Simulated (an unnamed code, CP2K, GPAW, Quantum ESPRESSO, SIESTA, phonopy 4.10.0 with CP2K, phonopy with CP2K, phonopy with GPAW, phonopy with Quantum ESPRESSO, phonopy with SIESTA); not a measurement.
# LiGeCl3 (Pm-3m): frozen phonons in the unit cell, part 3 of 3

Is this structure of LiGeCl3 (Pm-3m) stable at the zone centre, and do the programs agree?

Quantum ESPRESSO 7.5; DFT LDA, scalar-relativistic, plane waves, PseudoDojo norm-conserving pseudopotentials (first level; the others are named where they enter).

So far, highest optical zone-centre mode (no LO-TO term) (cm⁻¹): step 5 (force constants by phonopy, Quantum ESPRESSO LDA (own cell)) 56.7; step 7 (from forces to phonons, GPAW LDA dzp) 133; step 10 (from forces to phonons, SIESTA LDA TZP) 81.0.

The structure was built from a prototype and need not be the compound's stable phase.

## Step 13: From forces to phonons, CP2K GFN1-xTB

Level of this step: GFN1-xTB tight binding, periodic (phonopy 4.10.0 with CP2K).

The input, phonons.py:

```python
import numpy as np
import phonopy

ph = phonopy.load('phonopy_disp.yaml', produce_fc=False, is_nac=False)
f = np.load('forces.npy')
ph.forces = f - f.mean(axis=1, keepdims=True)
ph.produce_force_constants()
ph.symmetrize_force_constants()
ph.run_qpoints([[0, 0, 0]])
print('THz', np.round(ph.qpoints.frequencies[0], 3))
ph.set_irreps([0, 0, 0], degeneracy_tolerance=0.05)
ph.show_irreps()
```

On the command line:

```
python phonons.py
```

What it wrote:

```text
THz [-6.034 -6.034 -6.034 -0.     0.     0.     1.841  1.841  1.841  3.226
  3.226  3.226  9.594  9.594  9.594]

-------------------------------
  Irreducible representations
-------------------------------
q-point: [0. 0. 0.]
Point group: m-3m
Point group at q-point: m-3m

Original rotation matrices:

     1         2         3         4         5         6
 --------  --------  --------  --------  --------  --------
  1  0  0  -1  0  0   0 -1  0   0  1  0  -1  0  0   1  0  0
  0  1  0   0 -1  0   1  0  0  -1  0  0   0 -1  0   0  1  0
  0  0  1   0  0 -1   0  0  1   0  0 -1   0  0  1   0  0 -1

     7         8         9        10        11        12
 --------  --------  --------  --------  --------  --------
[...]
13        14        15        16        17        18
 --------  --------  --------  --------  --------  --------
[...]
37        38        39        40        41        42
[...]
43        44        45        46        47        48
[...]
Transformation matrix:

 1.000  0.000  0.000
 0.000  1.000  0.000
[...]
C2        sgd       C3        S6        C4        S4
[...]
C3        S6        C2        sgd       C3        S6
[...]
C4        S4        C3        S6        C4        S4
[...]
C3        S6        C2        sgd       C3        S6
 --------  --------  --------  --------  --------  --------
[...]
C2        sgd       C3        S6        C4        S4
 --------  --------  --------  --------  --------  --------
[...]
0  0 -1   0  0  1   0  0 -1   0  0  1   0  0 -1   0  0  1
  0 -1  0   0  1  0  -1  0  0   1  0  0   0  1  0   0 -1  0

Character table:

  1 (  -6.034): T1u
    ( 3,   0.0) ( 3, 180.0) ( 1,   0.0) ( 1, 180.0) ( 1, 180.0) ( 1,   0.0)
    ( 1,   0.0) ( 1, 180.0) ( 1, 180.0) ( 1,   0.0) ( 1, 180.0) ( 1,   0.0)
    ( 1, 180.0) ( 1,   0.0) ( 1, 180.0) ( 1,   0.0) ( 0,   0.0) ( 0,   0.0)
[...]
4 (  -0.000): T1u
[...]
7 (   1.841): T2u
[...]
10 (   3.226): T1u
[...]
13 (   9.594): T1u
[...]
( 0,   0.0) ( 0,   0.0) ( 1, 180.0) ( 1,   0.0) ( 0,   0.0) ( 0,   0.0)
    ( 1, 180.0) ( 1,   0.0) ( 0,   0.0) ( 0,   0.0) ( 1,   0.0) ( 1, 180.0)
```

Worked out from the results:

| Property | Result |
| --- | --- |
| highest optical zone-centre mode (no LO-TO term) | 320.0 cm⁻¹ |
| lowest optical zone-centre mode | -201.3 cm⁻¹ |

No LO-TO term; unit eigenvectors of the mass-weighted matrix. Modes at Γ, with each element's share of the kinetic energy (negative means imaginary):

```
mode  frequency (cm⁻¹)  symmetry  Li %  Ge %  Cl %
   1            -201.3       T1u     1    16    84
   2            -201.3       T1u     1    16    84
   3            -201.3       T1u     1    16    84
   4               0.0       T1u     4    39    57
   5               0.0       T1u     4    39    57
   6               0.0       T1u     4    39    57
   7              61.4       T2u     0     0   100
   8              61.4       T2u     0     0   100
   9              61.4       T2u     0     0   100
  10             107.6       T1u     1    41    58
  11             107.6       T1u     1    41    58
  12             107.6       T1u     1    41    58
  13             320.0       T1u    95     4     1
  14             320.0       T1u    95     4     1
  15             320.0       T1u    95     4     1
```

Displacements in mode 3 (-201.3 cm⁻¹), the largest set to 1:
```
Li1  0.00  0.11 -0.18
Ge2  0.00  0.19 -0.31
Cl3  0.00  0.10  1.00
Cl4  0.00 -0.60 -0.16
Cl5  0.00  0.10 -0.16
```

Displacements in mode 10 (107.6 cm⁻¹), the largest set to 1:
```
Li1  0.00  0.01  0.36
Ge2  0.00  0.02  0.84
Cl3  0.00 -0.03  0.21
Cl4  0.00  0.01 -1.00
Cl5  0.00 -0.03 -1.00
```

The highest optical mode goes from 57 cm⁻¹ in the first level to 320 cm⁻¹ in the same cell, which was relaxed with LDA and not with GFN1-xTB.

## Step 14: Side by side: Quantum ESPRESSO LDA PseudoDojo 70 (own cell) and CP2K GFN1-xTB

Numbers from this step:

* root-mean-square difference: 185 cm⁻¹
* largest difference: 263.3 cm⁻¹

Optical modes, paired by symmetry label. Frequencies side by side, by row:

```csv
q (reciprocal lattice),mode,Quantum ESPRESSO LDA PseudoDojo 70 (own cell) (cm⁻¹),CP2K GFN1-xTB (cm⁻¹)
0 0 0,1,-193.9,-201.3
0 0 0,2,-193.9,-201.3
0 0 0,3,-193.9,-201.3
0 0 0,4,-126.1,107.6
0 0 0,5,-126.1,107.6
0 0 0,6,-126.1,107.6
0 0 0,7,-52.07,61.42
0 0 0,8,-52.07,61.42
0 0 0,9,-52.07,61.42
0 0 0,13,56.73,320
0 0 0,14,56.73,320
0 0 0,15,56.73,320
```

The largest difference on the solved modes is 263.3 cm⁻¹, 136 % of the first level's largest frequency in size, on a mode that goes from 57 to 320 cm⁻¹.

## Step 15: All levels side by side

Results are set side by side.

Optical modes at the zone centre, no LO-TO term. Levels:

```csv
level,volume (Å³/atom),highest (cm⁻¹),median (cm⁻¹),lowest optical (cm⁻¹),imaginary modes
Quantum ESPRESSO LDA PseudoDojo 70 (own cell),25.99,56.7,-89.1,-193.9,9
GPAW LDA dzp,25.99,132.8,68.7,-169.7,3
SIESTA LDA TZP,25.99,81,-15.4,-210.8,6
CP2K GFN1-xTB,25.99,320,84.5,-201.3,3
```

The highest mode spans 56.7 to 320.0 cm⁻¹ over the rows.

## Step 16: Results

| Property | Result |
| --- | --- |
| space group after relaxation | Pm-3m |
| highest and lowest optical mode, Quantum ESPRESSO LDA PseudoDojo 70 (own cell) | 57 and -194 cm⁻¹ |
| highest and lowest optical mode, GPAW LDA dzp | 133 and -170 cm⁻¹ |
| highest and lowest optical mode, SIESTA LDA TZP | 81 and -211 cm⁻¹ |
| highest and lowest optical mode, CP2K GFN1-xTB | 320 and -201 cm⁻¹ |
| highest optical zone-centre mode (no LO-TO term) (first level) | 56.7 cm⁻¹ |

In words: With Quantum ESPRESSO LDA the optical modes of LiGeCl3 at the zone centre run from 194i to 57 cm⁻¹, so the structure is a saddle point at this level. Without the LO-TO term the highest polar mode is the transverse one. In the first level's cell, SIESTA LDA TZP misses Quantum ESPRESSO LDA PseudoDojo 70 by 44 %, and CP2K GFN1-xTB, the farthest, misses it by 95 % of its largest frequency in size (root mean square). Of the further levels GPAW LDA dzp and SIESTA LDA TZP stand closest, 40 % apart by the same measure. Imaginary modes count as negative numbers here; near zero a small change of the force constants moves a frequency far, so these shares overstate differences in soft modes and another measure could rank the levels otherwise. The forces of GPAW LDA dzp don't sum to zero, a ripple of the grid, which takes part in the differences above. Every level has imaginary modes at the zone centre, so this structure is a saddle point. No LO-TO term was added to the displaced-cell results, so polar modes near Γ lack their splitting. Fitted and semiempirical models are trusted only near the systems that they were fitted to. These are harmonic frequencies at zero temperature: anharmonic shifts and linewidths and thermal expansion are left out. The unnamed code's run uses PAW files made for PBE under another functional. The structure is a hypothetical one, built on a prototype.

Wall times in the study that this comes from, which may hold more runs than are used here (LiGeCl3, 5 atoms), on shared hosts:

| program | run | level | k-mesh | cutoff | basis | supercell | hardware | wall time |
| --- | --- | --- | --- | --- | --- | --- | --- | --- |
| unnamed code | SCF | LDA | 4×4×4 | 420 eV | – | – | 4 threads of Arm Neoverse V1 | 0.91 s |

[Host names and launcher messages were left out of these logs when they were recorded.]

[Logs are printed without paths, hosts, clocks, repeated set-up lines and the standing remarks that a program may print on its own settings, such as how far it seeks lower states.]

[Hosts, paths, dates, database ids (printed as entryN), source tags and the programs' standing remarks are cut or masked in the printed files.]
